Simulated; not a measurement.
# ZrSe2 (1T monolayer): converging the G0W0 gap

Wanted: a G0W0 gap for ZrSe2 (1T monolayer) that is converged in bands and cutoff, or an estimate of the limit.

Method: G0W0 on PBE, plane waves, PAW; PAW set soft_1.

## Step 1: Starting point

The cell holds 3 atoms: 1 Zr and 2 Se. Its edges and angles: a = 3.764 Å, b = 3.764 Å, c = 29.600 Å, α = 90.0°, β = 90.0°, γ = 120.0°. Vacuum lies along c.

The structure was relaxed with PBE-D3(BJ). The runs that relaxed it are not among those shown. The Coulomb interaction is cut off across the vacuum.

## Step 2: 216 empty bands, screening to 41 eV

G0W0 replaces the xc potential by the self-energy, built once from these orbitals. Only a window of levels is corrected, while the sums run over the empty bands that the input names. This step takes PAW set soft_1 files.

input.yaml reads:

```yaml
crystal:
  lattice:
    - [3.7636577086, 0.0, 0.0]
    - [-1.8818288543, 3.2594231868, 0.0]
    - [0.0, 0.0, 29.6]
  atoms:
    - { symbol: Zr, position: [0.0, 0.0, 0.5] }
    - { symbol: Se, position: [0.3333333333, 0.6666666667, 0.5536515702] }
    - { symbol: Se, position: [0.6666666667, 0.3333333333, 0.4463484298] }
  periodic: [true, true, false]
kpoints:
  mp_grid: { grid: [6, 6, 1] }
hamiltonian:
  xc: pbe
  pseudopotentials: { kind: paw, paw: { folder: soft_1 } }
scf:
  occupations: { method: fixed }
gw:
  n_empty_bands: 216
  ecut_chi: 41
  qp_bands: [v2, c2]
  qp_kpoints: band_edges
  screening: { model: contour_deformation }
```

Command:

```
> dft run input.yaml --threads 8 --pin off --max-ram 17510MiB --backend cpu --events-out ev --progress --plain --runs-dir out
```

Numbers of over 12 decimals in the logs are rounded to 6 here.

The program printed:

```text
Engine: dft, aarch64-unknown-linux-gnu
Pseudopotentials: kind: paw
Pseudopotential: Zr, paw, valence charge 12, recommended cutoff 420 eV (normal), soft_1/Zr.paw
Pseudopotential: Se, paw, valence charge 16, recommended cutoff 420 eV (normal), soft_1/Se.paw
Functional definition: PBE
  parameter kappa = 0.804
  parameter beta = 0.066725
  exchange = pbe_x(kappa = kappa, mu = beta*pi^2/3)
  correlation = pbe_c(beta = beta)
Crystal: 3 atoms, lattice volume = 363.114 Å³
Basis set: ecut = 420 eV, 7131 PW (Γ)
Bands: 27, of which v1, the nominal top of the filled ones, is band 22 counted from 1 (21 counted from 0)
Symmetry: 12 space group operations
Space group: P-3m1 (ITA 164), of the structure as read, at distance tolerance 7.1e-5 Å
k-points: 7 of 36
Non-local potential: Zr, projectors of the file, l = 0: 3, l = 1: 2, l = 2: 2, l = 3: 1
Non-local potential: Se, projectors of the file, l = 0: 2, l = 1: 2, l = 2: 3, l = 3: 1
PAW form: soft (Blöchl's): semilocal exchange-correlation on the pseudo side does not see the compensation charge
PAW one-centre angular grid: Zr, 590 points (default); XC on 64 Gauss nodes
PAW one-centre angular grid: Se, 590 points (default); XC on 64 Gauss nodes
Initial density: superposition of atomic densities (neutral atoms: chi_scale 0, normalization atom)
Initial wavefunctions: pseudopotential atomic-orbital guess
Functional: x = pbe(κ = 0.804, μ = 0.219515), c = pbe(β = 0.066725)
SCF iter   1: F=—  HF=-15126.570837 eV  |F-HF|=—  |Δ(HF+E_count)|=         —  Δρ=1.76e-2  dr2=1.74e0  ethr=3.10e-3  ⟨swp⟩=6.7  Hψ=798  notcnv=0  defer=19
preconditioner: auto → Resta (q_TF=auto, 1.919 Å⁻¹)  ε∞=1.9  [insulator: Δε(μ)=1.007 eV  Ē_g=8.386 eV  n_scr=18 (ndim 8)  ℏωp=7.8 eV  f_vac=0.761  ε∞_Penn≈1.9  vacuum switching on, ρ_ref=5.1e-3 e/Å³]
SCF iter   2: F=—  HF=-15126.121055 eV  |F-HF|=—  |Δ(HF+E_count)|=   4.50e-1  Δρ=7.39e-3  dr2=3.37e-1  ethr=3.10e-3  ⟨swp⟩=4.0  Hψ=400  notcnv=0  defer=20
SCF iter   3: F=—  HF=-15126.096905 eV  |F-HF|=—  |Δ(HF+E_count)|=   2.41e-2  Δρ=4.76e-3  dr2=1.53e-1  ethr=7.65e-4  ⟨swp⟩=3.6  Hψ=315  notcnv=0  defer=20
SCF iter   4: F=—  HF=-15126.077705 eV  |F-HF|=—  |Δ(HF+E_count)|=   1.92e-2  Δρ=1.89e-3  dr2=8.83e-3  ethr=3.48e-4  ⟨swp⟩=3.3  Hψ=314  notcnv=0  defer=21
SCF iter   5: F=—  HF=-15126.079249 eV  |F-HF|=—  |Δ(HF+E_count)|=   1.54e-3  Δρ=2.51e-4  dr2=1.55e-4  ethr=2.01e-5  ⟨swp⟩=3.3  Hψ=384  notcnv=0  defer=21
SCF iter   6: F=—  HF=-15126.079323 eV  |F-HF|=—  |Δ(HF+E_count)|=   7.36e-5  Δρ=9.30e-5  dr2=1.50e-5  ethr=3.51e-7  ⟨swp⟩=3.3  Hψ=336  notcnv=0  defer=20
SCF iter   7: F=—  HF=-15126.079336 eV  |F-HF|=—  |Δ(HF+E_count)|=   1.31e-5  Δρ=9.65e-6  dr2=7.22e-7  ethr=3.41e-8  ⟨swp⟩=3.3  Hψ=334  notcnv=0  defer=20
SCF iter   8: F=-15126.079336 eV  HF=-15126.079336 eV  |F-HF|=7.46e-10  |Δ(HF+E_count)|=   1.61e-8  Δρ=2.50e-6  dr2=2.27e-8  ethr=2.27e-10  ⟨swp⟩=16.0  Hψ=1005  notcnv=0
SCF 1 converged in 8 iterations: F = -15126.079336 eV  dr2 = 2.27e-8
  greatest PAW one-centre occupation: 1.000 electrons in one spin orbital (limit 2), on the Se atom at site 2 (counted from 0), in its partial waves of l = 2
NSCF: frozen V_eff on 7 k-points
G₀W₀ screening: q 1/7
[... further progress lines ...]
SCF converged after 8 iterations
Free energy (F): -15126.079336 eV
Harris-Foulkes:  -15126.079336 eV  (|F-HF|=7.46e-10)
Internal energy: -15126.079336 eV  (E = F + TS)
E sigma→0 (E₀):  -15126.079336 eV
Fermi energy:    -5.538266 eV
--- Per-component energies (eV) ---
  E_band       = -1522.487845
  E_kinetic    = 537.204314
  E_local      = -88078.460064  (includes V_loc(G=0)·N_el)
  E_nonlocal   = -636.263312
  E_hartree    = 43744.607525
  E_xc         = -325.814959
  E_vxc        = -364.610073  (∫ρ·V_xc dr)
  E_paw        = -7223.278966  (= ΣΔE_a)
  E_vpaw       = -469.582013  (= ΣTr[D̂ρ^β])
  E_aug_tail   = -0.000783  (compensation charges beyond the density's cutoff)
  E_ewald      = 36855.926911
  E_smearing   = -0.000000  (= −TS)
  E_closure    = 0.000000  (closes the sum)
  Σ components = -15126.079336   (vs F -15126.079336, Δ=0.00e0)
--- Band table (eV; the first three rows and the last of 7) ---
  k-point 0: bands = [... 18 lower, -8.0572, -6.7532, -5.5383, -5.5383, -4.4469, -4.4469, -3.9018, -1.0521, ... 1 higher]
  k-point 1: bands = [... 18 lower, -7.9444, -7.1724, -6.3167, -6.2181, -4.5027, -3.6889, -3.4026, -1.9485, ... 1 higher]
  k-point 2: bands = [... 18 lower, -8.2986, -7.9173, -6.7568, -6.6175, -4.9535, -3.1005, -2.8459, -1.2780, ... 1 higher]
  k-point 6: bands = [... 18 lower, -9.0228, -7.7191, -7.7191, -7.5741, -3.6659, -3.1292, -3.1292, -1.1247, ... 1 higher]
--- G₀W₀: contour deformation, 7 samples at zero and on the imaginary axis and 2 off it, 36 q-points, 216 empty bands' worth ---
  eigenvalues of the whole cell's RPA ε∞ on this k-mesh (on a slab, of 1 + 4πα/V) = 1.1705, 5.7918, 5.7918; static W/v taken at q = 0 is 0.390284
  bands read: the sum over 238 bands ends inside a degenerate multiplet in 1 slot, whose members it reads at an even weight; the widest, k=0: bands 238 to 239 (counted from 1) at 1/2 each
  gw.qp_kpoints: band_edges: 6 of 7 stored k-points solved, in 1 pass; an edge of the gap read off the rows below is read off those points alone
    valence top: of the k-points left out ik 6 came nearest to being solved in a further pass, in band 22 (counted from 1, as in the quasiparticle table): it holds the edge there only if its correction is more favourable than any solved in that band by at least 2.036 eV; those differ by 0.160 eV
    conduction bottom: of the k-points left out ik 6 came nearest to being solved in a further pass, in band 23 (counted from 1, as in the quasiparticle table): it holds the edge there only if its correction is more favourable than any solved in that band by at least 1.472 eV; those differ by 0.130 eV
    ik  band        ε_KS         Σx   Σc(E_QP)       V_xc       Z   E_QP_lin       E_QP  E_QP is
     0    21     -5.5383   -17.4394     1.7015   -15.6842  0.6976    -5.5921    -5.5920  root
     0    22     -5.5383   -17.4394     1.7015   -15.6842  0.6976    -5.5921    -5.5920  root
     0    23     -4.4469   -10.5620    -4.5966   -15.9466  0.6791    -3.5968    -3.6589  root
     0    24     -4.4469   -10.5620    -4.5966   -15.9466  0.6791    -3.5968    -3.6589  root
     1    21     -6.3167   -16.7880     2.1497   -14.4432  0.6838    -6.5143    -6.5118  root
     1    22     -6.2181   -16.7718     1.4816   -15.2306  0.6881    -6.2779    -6.2777  root
     1    23     -4.5027   -10.3045    -4.3542   -15.3876  0.6805    -3.7239    -3.7737  root
     1    24     -3.6889   -11.1090    -4.6044   -16.4785  0.6654    -2.8627    -2.9237  root
     2    21     -6.7568   -17.0707     2.3108   -14.5686  0.6712    -6.9510    -6.9481  root
     2    22     -6.6175   -17.1364     1.9841   -15.0040  0.6822    -6.7673    -6.7659  root
     2    23     -4.9535    -9.9810    -4.0180   -14.6681  0.6876    -4.2463    -4.2844  root
     2    24     -3.1005   -10.8866    -5.4171   -17.1368  0.6503    -2.1940    -2.2674  root
     3    21     -7.0944   -16.9646     2.4713   -14.2444  0.6660    -7.3481    -7.3433  root
     3    22     -6.5984   -17.3942     2.2095   -15.0008  0.6838    -6.7846    -6.7823  root
     3    23     -5.1382   -10.1441    -3.8369   -14.6393  0.6890    -4.4461    -4.4799  root
     3    24     -2.9161   -11.0351    -5.8286   -17.7474  0.6460    -1.9353    -2.0324  root
     4    21     -7.3056   -16.7831     1.9856   -14.6917  0.6644    -7.4120    -7.4114  root
     4    22     -6.4050   -17.2445     2.2268   -14.8408  0.6809    -6.5840    -6.5819  root
     4    23     -4.1657   -10.1429    -4.7303   -15.6130  0.6697    -3.3721    -3.4259  root
     4    24     -3.7791   -10.5080    -4.2039   -15.4026  0.6705    -3.0467    -3.0884  root
     5    21     -7.6340   -17.0164     2.4026   -14.4367  0.6563    -7.8136    -7.8112  root
     5    22     -7.0652   -17.1498     2.4439   -14.4921  0.6667    -7.2827    -7.2790  root
     5    23     -4.2848   -10.4125    -4.2214   -15.3225  0.6762    -3.5505    -3.5962  root
     5    24     -3.1894   -10.5236    -5.1484   -16.4599  0.6542    -2.3389    -2.4015  root
```

Elapsed: 27 s, on 8 threads of Arm Neoverse V1, shared host; peak memory 2.1 GiB.

Reading the cycles: dr2 is the Hartree energy of the density residual (eV), the measure of convergence; HF is the Harris–Foulkes estimate of the energy, which meets the free energy F at convergence.

Numbers from this step:

```
bands summed                                 : 238
plane waves in the screening matrix          : 181
q-points in the mesh                         : 36
G0W0 gap on the mesh                         : 1.112 eV
k of the valence top                         : 0, 0, 0
k of the conduction bottom                   : 0, -0.5, 0
starting gap on the mesh                     : 0.4001 eV
Z at the valence top                         : 0.6976
Z at the conduction bottom                   : 0.6890
least direct G0W0 gap on the computed points : 1.933 eV
```

The gap on the mesh goes from 0.40 eV to 1.11 eV, a correction of +0.71 eV. Between the two edge states, bare exchange in place of the xc potential would open the gap by 6.25 eV, and correlation takes back 5.54 eV.

## Step 3: 535 empty bands, screening to 75 eV

Bands and screening cutoff are moved together, since each hides the error of the other.

Edit input.yaml of step 2 so:

```diff
@@ -17,5 +17,6 @@
   occupations: { method: fixed }
+  convergence: { dr2_threshold: 1.0e-10 }
 gw:
-  n_empty_bands: 216
-  ecut_chi: 41
+  n_empty_bands: 535
+  ecut_chi: 75.0
   qp_bands: [v2, c2]
```

The program printed:

```text
[...]
Crystal: 3 atoms, lattice volume = 363.114 Å³
Basis set: ecut = 420 eV, 7131 PW (Γ)
Bands: 27, of which v1, the nominal top of the filled ones, is band 22 counted from 1 (21 counted from 0)
Symmetry: 12 space group operations
[...]
k-points: 7 of 36
[...]
SCF iter   1: F=—  HF=-15126.570837 eV  |F-HF|=—  |Δ(HF+E_count)|=         —  Δρ=1.76e-2  dr2=1.74e0  ethr=3.10e-3  ⟨swp⟩=6.7  Hψ=798  notcnv=0  defer=19
[...]
SCF iter  10: F=-15126.079336 eV  HF=-15126.079336 eV  |F-HF|=7.46e-11  |Δ(HF+E_count)|=  1.06e-10  Δρ=3.97e-8  dr2=3.07e-12  ethr=1.00e-12  ⟨swp⟩=16.3  Hψ=1025  notcnv=0
SCF 1 converged in 10 iterations: F = -15126.079336 eV  dr2 = 3.07e-12
[...]
NSCF: frozen V_eff on 7 k-points
G₀W₀ screening: q 1/7
[... further progress lines ...]
SCF converged after 10 iterations
Free energy (F): -15126.079336 eV
[...]
Internal energy: -15126.079336 eV  (E = F + TS)
E sigma→0 (E₀):  -15126.079336 eV
Fermi energy:    -5.538258 eV
[...]
--- Band table (eV; the first three rows and the last of 7) ---
  k-point 0: bands = [... 18 lower, -8.0573, -6.7532, -5.5383, -5.5383, -4.4470, -4.4470, -3.9018, -1.0521, ... 1 higher]
  k-point 1: bands = [... 18 lower, -7.9444, -7.1724, -6.3167, -6.2181, -4.5027, -3.6889, -3.4027, -1.9485, ... 1 higher]
  k-point 2: bands = [... 18 lower, -8.2986, -7.9174, -6.7568, -6.6175, -4.9535, -3.1006, -2.8459, -1.2781, ... 1 higher]
  k-point 6: bands = [... 18 lower, -9.0228, -7.7191, -7.7191, -7.5741, -3.6659, -3.1293, -3.1293, -1.1247, ... 1 higher]
[...]
0    21     -5.5383   -17.4394     1.4107   -15.6842  0.6909    -5.8906    -5.8827  root
     0    22     -5.5383   -17.4394     1.4107   -15.6842  0.6909    -5.8906    -5.8827  root
     0    23     -4.4470   -10.5621    -4.8125   -15.9466  0.6737    -3.8477    -3.8749  root
     0    24     -4.4470   -10.5621    -4.8125   -15.9466  0.6737    -3.8477    -3.8749  root
     1    21     -6.3167   -16.7880     1.9111   -14.4432  0.6773    -6.7647    -6.7503  root
     1    22     -6.2181   -16.7717     1.2201   -15.2306  0.6818    -6.5461    -6.5392  root
     1    23     -4.5027   -10.3046    -4.5648   -15.3877  0.6757    -3.9631    -3.9844  root
     1    24     -3.6889   -11.1091    -4.8402   -16.4785  0.6600    -3.1346    -3.1596  root
[...]
5    21     -7.6340   -17.0164     2.1860   -14.4367  0.6520    -8.0396    -8.0277  root
     5    22     -7.0652   -17.1498     2.2218   -14.4921  0.6606    -7.5183    -7.5010  root
     5    23     -4.2848   -10.4125    -4.4357   -15.3226  0.6707    -3.7918    -3.8104  root
     5    24     -3.1895   -10.5236    -5.3752   -16.4600  0.6481    -2.6033    -2.6284  root
```

The job ended after 2.3 min (8 threads; peak memory 5.5 GiB; 18 min of CPU time).

Numbers from this step:

- bands summed: 557
- plane waves in the screening matrix: 551
- q-points in the mesh: 36
- G0W0 gap on the mesh: 1.203 eV
- k of the valence top: 0, 0, 0
- k of the conduction bottom: 0, -0.5, 0
- starting gap on the mesh: 0.4000 eV
- Z at the valence top: 0.6909
- Z at the conduction bottom: 0.6844
- least direct G0W0 gap on the computed points: 2.008 eV

Against the run with 6×6×1 mesh, 216 empty bands, screening to 41 eV, PAW set soft_1 files, the gap moves by +0.09 eV.

## Step 4: Convergence and cost

Times are wall times on 8 threads of Arm Neoverse V1, shared host, good to a factor of about two.

```tsv
mesh	files	frequency	bands summed	cutoff (eV)	start (eV)	G0W0 (eV)	time	host memory (GiB)
6×6×1	PAW set soft_1	contour deformation	238	41	0.400	1.112	27 s	2.1
6×6×1	PAW set soft_1	contour deformation	557	75	0.400	1.203	2.3 min	5.5
```

The parts of the quasiparticle energy at the two band edges (eV; QP = start + Σx + Σc − Vxc):

```tsv
run	edge	start	Σx	Σc	Vxc	Z	QP
238 bands	valence top	-5.54	-17.44	1.70	-15.68	0.70	-5.59
238 bands	conduction bottom	-5.14	-10.14	-3.84	-14.64	0.69	-4.48
557 bands	valence top	-5.54	-17.44	1.41	-15.68	0.69	-5.88
557 bands	conduction bottom	-5.14	-10.14	-4.04	-14.64	0.68	-4.68
```

## Step 5: Outcome

- 238 bands, 41 eV: 1.112 eV
- 557 bands, 75 eV: 1.203 eV
- estimated limit in bands and cutoff: 1.27 eV
- mesh and start: 6×6×1, PBE

In words: A line in one over the bands through the two rungs gives 1.27 eV, +0.07 eV from the top rung; with two points alone it is an unchecked estimate. The rungs stand 0.16 eV (238 bands) and 0.07 eV (557 bands) from it. From 238 to 557 bands the gap moves by +0.09 eV while the time grows 5.3-fold. Σc changes by −0.29 eV at the valence top and −0.20 eV at the conduction bottom, so the levels themselves move more than the gap between them. The mesh in the plane is coarse for a sheet; gap and any exciton binding can still move on denser ones. The many-body steps are scalar-relativistic: spin-orbit coupling is not in them.

[Paths, hosts, dates, memory and timing lines, banners, echoed tables and standing remarks are left out of the program output.]

[Logs are printed without paths, hosts, clocks, repeated set-up lines and the standing remarks that a program may print on its own settings, such as how far it seeks lower states.]

[Runs of the session that timed out or met a known fault of the program may be left out.]

[Cells called generated may have been cut or substituted from an entry of the Crystallography Open Database or the Materials Project.]

[Hosts, paths, dates, database ids (printed as entryN), source tags and the programs' standing remarks are cut or masked in the printed files.]
